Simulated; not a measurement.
# The Bi2Se3 quintuple layer monolayer under a gate

Aim: charge, voltage and capacitance of the Bi2Se3 quintuple layer monolayer in a field-effect set-up.

Calculated with an electronic-structure code; plane-wave DFT, PBEsol-D3(BJ), built-in PAW, in the first sound run; inputs show where later runs differ.

### Step 1. The starting structure

The cell holds 5 atoms: 3 Se and 2 Bi. Its edges and angles: a = 4.190 Å, b = 4.190 Å, c = 25.200 Å, α = 90.0°, β = 90.0°, γ = 120.0°. Vacuum lies along c.

### Step 2. Relaxation

The starting cell is a guess, so the in-plane lattice and the atoms are relaxed first, with the slab cut off from its images along the normal. The program lengthens the vector along the normal by itself, so c and the volume that it reports differ from the typed ones.

Input file input.yaml:

```yaml
crystal:
  lattice:
    - [4.19, 0.0, 0.0]
    - [-2.095, 3.6286464419, 0.0]
    - [0.0, 0.0, 25.2]
  atoms:
    - { symbol: Se, position: [0.3333333333, 0.6666666667, 0.3571428571] }
    - { symbol: Bi, position: [0.6666666667, 0.3333333333, 0.4226190476] }
    - { symbol: Se, position: [0.0, 0.0, 0.5] }
    - { symbol: Bi, position: [0.3333333333, 0.6666666667, 0.5773809524] }
    - { symbol: Se, position: [0.6666666667, 0.3333333333, 0.6428571429] }
  periodic: [true, true, false]
kpoints:
  mp_grid: { grid: [12, 12, 1] }
hamiltonian:
  xc: pbesol
  dispersion: d3bj
scf:
  occupations: { method: fermi_dirac, width: 0.05 }
  convergence: { dr2_threshold: 1.0e-09 }
relax:
  f_tol: 0.004
  max_steps: 90
  cell: {}
output:
  write_potential: true
  write_density: true
  volumetric_format: npy
```

On the command line:

```
dft run input.yaml --threads 8 --pin off --max-ram 12288MiB --backend cpu --events-out ev --progress --plain --runs-dir out
```

Numbers of over 12 decimals in the logs are rounded to 6 here.

Log:

```text
Warning: crystal.periodic: the lattice vector that does not repeat stood 0.000° off the slab's normal, 25.200 Å along it as the deck builds it. The run solves the slab on a vector along the normal, 38.200 Å long, with every atom where it was (on the deck's vector they left 18.00 Å outside them, and the widest stretch free of ions among them is 1.95 Å). A fractional position that the run reports is one of the run's ce [...]
Warning: relax.cell: scf.convergence.dr2_threshold = 1e-9 eV is looser than the 1.69010275781e-10 eV advised for a relaxation that steers and ends on the stress (1e-10 eV for each atom of the cell: 5, times the square of relax.cell.stress_2d_tol = 0.05 N/m over 17.2 Å (the atoms' height at the walk's start and 5 Å past either face), 2.907e-2 GPa, over a crystal's default 0.05). What an SCF threshold leaves in a stress goes as its square root, and in the free energy as the threshold itself, and one threshold admits the most on a small cell: [figures from the program's tests cut] Set scf.convergence.dr2_threshold to 1.69010275781e-10 eV or tighter. [rest of the remark cut]
crystal.periodic: the lattice vector that does not repeat stood 0.000° off the slab's normal, 25.200 Å along it as the deck builds it. The run solves the slab on a vector along the normal, 38.200 Å long, with every atom where it was (on the deck's vector they left 18.00 Å outside them, and the widest stretch free of ions among them is 1.95 Å). A fractional position that the run reports is one of the run's cell, which [...]
Engine: dft, aarch64-unknown-linux-gnu
Pseudopotentials: kind: paw
Pseudopotential: Se, paw, valence charge 16, recommended cutoff 420 eV (normal), Se.paw
Pseudopotential: Bi, paw, valence charge 15, recommended cutoff 420 eV (normal), Bi.paw
Functional definition: PBEsol
  exchange = pbesol_x
  correlation = pbesol_c
Crystal: 5 atoms, lattice volume = 580.794 Å³
Basis set: ecut = 420 eV, 11197 PW (Γ), exchange–correlation on 60×60×512 points (8 copies of the dense FFT grid, shifted against one another)
Bands: 47, of which v1, the nominal top of the filled ones, is band 39 counted from 1 (38 counted from 0)
Symmetry: 12 space group operations
Space group: P-3m1 (ITA 164), of the structure as read, at distance tolerance 8.3e-5 Å
k-points: 19 of 144
Non-local potential: Se, projectors of the file, l = 0: 2, l = 1: 2, l = 2: 3, l = 3: 1
Non-local potential: Bi, projectors of the file, l = 0: 2, l = 1: 2, l = 2: 2, l = 3: 2
PAW form: soft (Blöchl's): semilocal exchange-correlation on the pseudo side does not see the compensation charge
PAW frozen core: Se, regenerated for the run's functional, and the local potential with it (the file was generated under x = pbe(κ = 0.804, μ = 0.219515), c = pbe(β = 0.066725))
PAW frozen core: Bi, regenerated for the run's functional, and the local potential with it (the file was generated under x = pbe(κ = 0.804, μ = 0.219515), c = pbe(β = 0.066725))
PAW one-centre angular grid: Se, 590 points (default); XC on 64 Gauss nodes
PAW one-centre angular grid: Bi, 590 points (default); XC on 64 Gauss nodes
Initial density: superposition of atomic densities (neutral atoms: chi_scale 0, normalization atom), corrected by the library's trained network
Initial wavefunctions: pseudopotential atomic-orbital guess
Functional: x = pbesol(κ = 0.804, μ = 0.123457), c = pbesol(β = 0.046)
SCF iter   1: F=—  HF=-40759.634393 eV  |F-HF|=—  |Δ(HF+E_count)|=         —  Δρ=1.55e-3  dr2=4.32e-2  ethr=1.77e-3  ⟨swp⟩=16.5  Hψ=5294  notcnv=0  defer=5
preconditioner: auto → Resta (q_TF=auto, 1.952 Å⁻¹)  ε∞=1.8  [insulator: Δε(μ)=0.868 eV  Ē_g=8.946 eV  σ=0.050 eV  W_gap=1.00  n_scr=88 (ndim 8)  ℏωp=8.2 eV  f_vac=0.724  D(μ)=0.00/eV (n_scr^D=0)  ε∞_Penn≈1.8  vacuum switching on, ρ_ref=5.8e-3 e/Å³]
SCF iter   2: F=—  HF=-40759.632015 eV  |F-HF|=—  |Δ(HF+E_count)|=   2.38e-3  Δρ=1.14e-3  dr2=5.24e-2  ethr=5.53e-5  ⟨swp⟩=3.8  Hψ=2014  notcnv=0  defer=30
SCF iter   3: F=—  HF=-40759.628327 eV  |F-HF|=—  |Δ(HF+E_count)|=   3.69e-3  Δρ=6.55e-4  dr2=1.73e-2  ethr=5.53e-5  ⟨swp⟩=2.1  Hψ=1113  notcnv=0  defer=30
SCF iter   4: F=—  HF=-40759.626852 eV  |F-HF|=—  |Δ(HF+E_count)|=   1.48e-3  Δρ=2.63e-4  dr2=1.75e-3  ethr=2.21e-5  ⟨swp⟩=1.9  Hψ=953  notcnv=0  defer=30
SCF iter   5: F=—  HF=-40759.626783 eV  |F-HF|=—  |Δ(HF+E_count)|=   6.85e-5  Δρ=5.94e-5  dr2=3.81e-5  ethr=2.24e-6  ⟨swp⟩=2.3  Hψ=1078  notcnv=0  defer=30
SCF iter   6: F=—  HF=-40759.626831 eV  |F-HF|=—  |Δ(HF+E_count)|=   4.76e-5  Δρ=1.26e-5  dr2=9.82e-7  ethr=4.89e-8  ⟨swp⟩=2.9  Hψ=1420  notcnv=0  defer=30
SCF iter   7: F=—  HF=-40759.626667 eV  |F-HF|=—  |Δ(HF+E_count)|=   1.64e-4  Δρ=3.47e-6  dr2=1.51e-7  ethr=1.26e-9  ⟨swp⟩=3.4  Hψ=1976  notcnv=0  defer=30
SCF iter   8: F=—  HF=-40759.626667 eV  |F-HF|=—  |Δ(HF+E_count)|=   2.81e-8  Δρ=1.53e-6  dr2=1.92e-8  ethr=1.94e-10  ⟨swp⟩=2.8  Hψ=1798  notcnv=0  defer=30
SCF iter   9: F=-40759.626667 eV  HF=-40759.626667 eV  |F-HF|=1.39e-9  |Δ(HF+E_count)|=   6.59e-9  Δρ=2.43e-7  dr2=6.00e-10  ethr=1.28e-12  ⟨swp⟩=10.4  Hψ=7575  notcnv=0
SCF 1 converged in 9 iterations: F = -40759.626667 eV  dr2 = 6.00e-10
  greatest PAW one-centre occupation: 1.000 electrons in one spin orbital (limit 2), on the Se atom at site 4 (counted from 0), in its partial waves of l = 2
relax step   1: F+E_penalty+E_count = -40759.62666711 eV  Δ(F+E_penalty+E_count) = +0.000e0 eV  max|allowed force component| = 8.815e-1 eV/Å  Δτ_max = 0.0000 Å  P = -5.142 N/m  Ω = 580.794 Å³  fix = [c, alpha, beta]  reactions: c -0.000 N/m  (9 SCF iters, accepted)
Crystal: 5 atoms, lattice volume = 561.535 Å³
Basis set: ecut = 420 eV, 10843 PW (Γ), exchange–correlation on 60×60×512 points (8 copies of the dense FFT grid, shifted against one another)
Initial density: handed on by an earlier stage of this run
Initial wavefunctions: those handed on with the density
iter 1 solved again at ethr=1.18e-4 eV; its pass at ethr=3.10e-3 eV (dr2=9.18e-2 eV) is discarded
SCF iter   1: F=—  HF=-40759.836167 eV  |F-HF|=—  |Δ(HF+E_count)|=         —  Δρ=2.53e-3  dr2=9.27e-2  ethr=1.18e-4  ⟨swp⟩=3.6  Hψ=5278  notcnv=0
preconditioner: auto → Resta (q_TF=auto, 1.963 Å⁻¹)  ε∞=1.8  [insulator: Δε(μ)=0.705 eV  Ē_g=9.402 eV  σ=0.050 eV  W_gap=1.00  n_scr=88 (ndim 8)  ℏωp=8.3 eV  f_vac=0.733  D(μ)=0.00/eV (n_scr^D=0)  ε∞_Penn≈1.8  vacuum switching on, ρ_ref=6.4e-3 e/Å³]
SCF iter   2: F=—  HF=-40759.837658 eV  |F-HF|=—  |Δ(HF+E_count)|=   1.49e-3  Δρ=2.03e-3  dr2=1.39e-1  ethr=1.18e-4  ⟨swp⟩=4.1  Hψ=1748  notcnv=0
[...]
Crystal: 5 atoms, lattice volume = 551.138 Å³
Basis set: ecut = 420 eV, 10747 PW (Γ), exchange–correlation on 60×60×512 points (8 copies of the dense FFT grid, shifted against one another)
iter 1 solved again at ethr=4.31e-5 eV; its pass at ethr=3.10e-3 eV (dr2=3.36e-2 eV) is discarded
SCF iter   1: F=—  HF=-40759.873159 eV  |F-HF|=—  |Δ(HF+E_count)|=         —  Δρ=1.05e-3  dr2=3.33e-2  ethr=4.31e-5  ⟨swp⟩=3.3  Hψ=5230  notcnv=0
preconditioner: auto → Resta (q_TF=auto, 1.970 Å⁻¹)  ε∞=1.8  [insulator: Δε(μ)=0.852 eV  Ē_g=9.368 eV  σ=0.050 eV  W_gap=1.00  n_scr=88 (ndim 8)  ℏωp=8.4 eV  f_vac=0.729  D(μ)=0.00/eV (n_scr^D=0)  ε∞_Penn≈1.8  vacuum switching on, ρ_ref=6.4e-3 e/Å³]
SCF iter   2: F=—  HF=-40759.876185 eV  |F-HF|=—  |Δ(HF+E_count)|=   3.03e-3  Δρ=1.39e-3  dr2=7.22e-2  ethr=4.27e-5  ⟨swp⟩=4.1  Hψ=1557  notcnv=0
SCF iter   3: F=—  HF=-40759.868507 eV  |F-HF|=—  |Δ(HF+E_count)|=   7.68e-3  Δρ=5.23e-4  dr2=2.53e-3  ethr=4.27e-5  ⟨swp⟩=2.9  Hψ=1189  notcnv=0
SCF iter   4: F=—  HF=-40759.867949 eV  |F-HF|=—  |Δ(HF+E_count)|=   5.58e-4  Δρ=8.76e-5  dr2=6.66e-5  ethr=3.24e-6  ⟨swp⟩=3.5  Hψ=1605  notcnv=0
SCF iter   5: F=—  HF=-40759.867947 eV  |F-HF|=—  |Δ(HF+E_count)|=   1.42e-6  Δρ=4.11e-5  dr2=7.65e-6  ethr=8.53e-8  ⟨swp⟩=3.1  Hψ=1842  notcnv=0
SCF iter   6: F=—  HF=-40759.867951 eV  |F-HF|=—  |Δ(HF+E_count)|=   3.53e-6  Δρ=1.01e-5  dr2=9.49e-7  ethr=9.81e-9  ⟨swp⟩=3.9  Hψ=1921  notcnv=0
SCF iter   7: F=—  HF=-40759.867797 eV  |F-HF|=—  |Δ(HF+E_count)|=   1.54e-4  Δρ=2.90e-6  dr2=6.15e-8  ethr=1.22e-9  ⟨swp⟩=2.9  Hψ=1837  notcnv=0
SCF iter   8: F=—  HF=-40759.867797 eV  |F-HF|=—  |Δ(HF+E_count)|=   7.94e-8  Δρ=9.37e-7  dr2=4.37e-9  ethr=7.89e-11  ⟨swp⟩=3.8  Hψ=1936  notcnv=0
SCF iter   9: F=-40759.867797 eV  HF=-40759.867797 eV  |F-HF|=2.47e-10  |Δ(HF+E_count)|=   2.00e-8  Δρ=1.96e-7  dr2=2.79e-10  ethr=1.28e-12  ⟨swp⟩=12.6  Hψ=6663  notcnv=0
SCF 3 converged in 9 iterations: F = -40759.867797 eV  dr2 = 2.79e-10
relax step   3: F+E_penalty+E_count = -40759.86779725 eV  Δ(F+E_penalty+E_count) = -4.739e-2 eV  max|allowed force component| = 1.662e-2 eV/Å  Δτ_max = 0.0669 Å  P = -0.454 N/m  Ω = 551.138 Å³  energy of the carried Pulay correction = +1.002e-3 eV  fix = [c, alpha, beta]  reactions: c -0.000 N/m  (9 SCF iters, accepted)
[...]
relax step   4: F+E_penalty+E_count = -40759.87077411 eV  Δ(F+E_penalty+E_count) = -2.977e-3 eV  max|allowed force component| = 9.611e-3 eV/Å  Δτ_max = 0.0287 Å  P = +0.004 N/m  Ω = 544.342 Å³  energy of the carried Pulay correction = +1.239e-3 eV  fix = [c, alpha, beta]  reactions: c +0.000 N/m  (8 SCF iters, accepted)
[...]
relax step   5: F+E_penalty+E_count = -40759.87078228 eV  Δ(F+E_penalty+E_count) = -8.169e-6 eV  max|allowed force component| = 3.655e-4 eV/Å  Δτ_max = 0.0026 Å  P = +0.001 N/m  Ω = 544.681 Å³  energy of the carried Pulay correction = +1.227e-3 eV  fix = [c, alpha, beta]  reactions: c +0.000 N/m  (7 SCF iters, accepted)
Initial wavefunctions: pseudopotential atomic-orbital guess (no wavefunctions were taken with the density)
iter 1 solved again at ethr=4.18e-7 eV; its pass at ethr=3.10e-3 eV (dr2=3.26e-4 eV) is discarded
SCF iter   1: F=—  HF=-40759.869336 eV  |F-HF|=—  |Δ(HF+E_count)|=         —  Δρ=3.27e-5  dr2=1.09e-6  ethr=4.18e-7  ⟨swp⟩=6.0  Hψ=8568  notcnv=0
SCF iter   2: F=—  HF=-40759.869471 eV  |F-HF|=—  |Δ(HF+E_count)|=   1.34e-4  Δρ=1.62e-5  dr2=2.76e-7  ethr=1.39e-9  ⟨swp⟩=4.6  Hψ=2497  notcnv=0
SCF iter   3: F=—  HF=-40759.869471 eV  |F-HF|=—  |Δ(HF+E_count)|=   2.36e-7  Δρ=4.22e-6  dr2=2.23e-7  ethr=3.53e-10  ⟨swp⟩=2.7  Hψ=1441  notcnv=0
SCF iter   4: F=—  HF=-40759.869471 eV  |F-HF|=—  |Δ(HF+E_count)|=   5.11e-9  Δρ=2.69e-6  dr2=1.09e-7  ethr=2.85e-10  ⟨swp⟩=2.6  Hψ=1152  notcnv=0
SCF iter   5: F=—  HF=-40759.869471 eV  |F-HF|=—  |Δ(HF+E_count)|=   6.28e-9  Δρ=1.05e-6  dr2=6.19e-9  ethr=1.40e-10  ⟨swp⟩=1.9  Hψ=1064  notcnv=0
SCF iter   6: F=-40759.869471 eV  HF=-40759.869471 eV  |F-HF|=1.60e-10  |Δ(HF+E_count)|=  6.91e-10  Δρ=2.60e-7  dr2=3.24e-10  ethr=1.28e-12  ⟨swp⟩=13.8  Hψ=7857  notcnv=0
SCF 6 converged in 6 iterations: F = -40759.869471 eV  dr2 = 3.24e-10
relax step   6: F+E_penalty+E_count = -40759.86947107 eV  Δ(F+E_penalty+E_count) = +1.311e-3 eV  max|allowed force component| = 5.659e-4 eV/Å  Δτ_max = 0.0000 Å  P = +0.002 N/m  Ω = 544.681 Å³  fix = [c, alpha, beta]  reactions: c +0.000 N/m  stress off target by 1.96e-3 N/m on what of the cell is left free  SCF on the basis re-selected at this cell (its energy is not comparable with the rows above)  (6 SCF iters)
basis re-selected at this cell: Δ(F+E_penalty+E_count) = +1.311e-3 eV, ΔP = +0.001 N/m vs the last step (what re-selecting the basis moved, of the pressure what is left beyond the Pulay correction that the steps carried, after the strain that the cell walked since its last selection, with what the two solves' SCF thresholds leave and, on support functions, any second-order correction that the steps lacked; it is no m [...]
SCF converged after 6 iterations
Free energy (F): -40759.869471 eV
Harris-Foulkes:  -40759.869471 eV  (|F-HF|=1.60e-10)
Internal energy: -40759.869463 eV  (E = F + TS)
E sigma→0 (E₀):  -40759.869467 eV
Entropy (-TS):   -0.000008 eV (-0.002 meV/atom)
Fermi energy:    -5.350957 eV
--- Per-component energies (eV) ---
  E_band       = -2465.846967
  E_kinetic    = 959.786602
  E_local      = -264278.819590  (includes V_loc(G=0)·N_el)
  E_nonlocal   = -650.229563
  E_hartree    = 131003.945132
  E_xc         = -612.372007
  E_vxc        = -584.452547  (∫ρ·V_xc dr)
  E_paw        = -26621.294142  (= ΣΔE_a)
  E_vpaw       = 79.984245  (= ΣTr[D̂ρ^β])
  E_aug_tail   = -0.002708  (compensation charges beyond the density's cutoff)
  E_ewald      = 119437.382777
  E_disp       = -1.470820  (pairwise vdW)
  E_core_change = 3.204856  (= ΣΔE_core)
  E_smearing   = -0.000008  (= −TS)
  E_closure    = -0.000000  (closes the sum)
  Σ components = -40759.869471   (vs F -40759.869471, Δ=0.00e0)
--- Forces (eV/Å), atoms counted from 1 ---
  atom   1  Se     0.00000000     0.00000000    -0.00056593
  atom   2  Bi    -0.00000000    -0.00000000     0.00029397
  atom   3  Se    -0.00000000    -0.00000000     0.00000000
  atom   4  Bi    -0.00000000     0.00000000    -0.00029397
  atom   5  Se     0.00000000    -0.00000000     0.00056593
  max |Σ_I F_I| component: 1.39e-17 eV/Å
--- 2D stress c σ (N/m, compression-positive) ---
        0.001958       0.000000      -0.000000
        0.000000       0.001958      -0.000000
       -0.000000      -0.000000       0.000000
  P = ½ c Tr σ = 0.0020 N/m
--- Band table (eV; the first three rows and the last of 19) ---
  k-point 0: bands = [... 35 lower, -6.7159, -6.5728, -6.5728, -6.2333, -4.9740, -3.7004, -3.7004, -3.1532, ... 4 higher]
  k-point 1: bands = [... 35 lower, -7.0152, -6.5400, -6.3332, -5.9108, -4.5159, -3.9418, -3.5796, -2.9540, ... 4 higher]
  k-point 2: bands = [... 35 lower, -7.2674, -6.5371, -6.2568, -5.9616, -4.2123, -3.4117, -3.3276, -2.9571, ... 4 higher]
  k-point 18: bands = [... 35 lower, -8.3669, -7.3799, -6.3673, -6.3673, -3.6890, -2.7756, -2.7756, -1.5114, ... 4 higher]
  the weakly bound empty levels are not read free of the cell's end (no_gap_told)
--- Relaxed structure (5 steps of the walk, 5 accepted, 1 SCFs on fresh bases) ---
  F+E_penalty+E_count = -40759.86947107 eV   max|allowed force component| = 5.659e-4 eV/Å   (the final SCF, on the basis selected at the relaxed cell)
  cell:  # Å, volume = 544.6814 Å³
    - [4.057647, 0, 0]
    - [-2.028824, 3.514026, 0]
    - [0, 0, 38.200000]
  atoms:
    - { symbol: Se, position: [0.333333, 0.666667, 0.238261] }
    - { symbol: Bi, position: [0.666667, 0.333333, 0.279634] }
    - { symbol: Se, position: [0, 0, 0.329843] }
    - { symbol: Bi, position: [0.333333, 0.666667, 0.380051] }
    - { symbol: Se, position: [0.666667, 0.333333, 0.421425] }
```

Run time: 25 s. Hardware: 8 threads of Arm Neoverse V1, shared host; peak memory 1.7 GiB.

Relaxation path:

```
step  energy less that of the first step (eV)  largest force component (eV/Å)  volume (Å³)
   1                                   0.0000                          0.8815       580.79
   2                                  -0.1937                          0.5507       561.54
   3                                  -0.2411                          0.0166       551.14
   4                                  -0.2441                          0.0096       544.34
   5                                  -0.2441                          0.0004       544.68
  6*                                  -0.2428                          0.0006       544.68
```

Relaxation steps marked * repeat the geometry before them on a plane-wave basis chosen anew for their cell, so energy and pressure can jump there.

The run keeps the 12 symmetry operations that it works with, so distortions that break them were not tested.

```
cell as run  before  after  change
      a (Å)   4.190  4.058  -3.2 %
      b (Å)   4.190  4.058  -3.2 %
```

The atoms that moved most (Å, along periodic axes as changes of fractional coordinates times the final cell, across vacuum about the mean position):

```
atom     dx     dy      dz  length
 Se5  0.000  0.000  -0.102   0.102
 Se1  0.000  0.000   0.102   0.102
 Bi2  0.000  0.000   0.032   0.032
 Bi4  0.000  0.000  -0.032   0.032
```

The relaxed structure:

```xyz
5
Lattice="4.0576 0.0000 0.0000 -2.0288 3.5140 0.0000 0.0000 0.0000 38.2000" Properties=species:S:1:pos:R:3
Se    0.0000    2.3427    9.1016
Bi    2.0288    1.1713   10.6820
Se    0.0000    0.0000   12.6000
Bi    0.0000    2.3427   14.5180
Se    2.0288    1.1713   16.0984
```

The lattice constant a goes from 4.190 to 4.058 Å.

(Part 1 of 4 ends here.)

[Logs are printed without paths, hosts, clocks, repeated set-up lines and the standing remarks that a program may print on its own settings, such as how far it seeks lower states.]

[Hosts, paths, dates, database ids (printed as entryN), source tags and the programs' standing remarks are cut or masked in the printed files.]

[Maps of the electrostatic potential energy from the program leave out the sawtooth potential of an applied field or a dipole correction, so their vacuum need not be flat; planar profiles and work functions include it.]
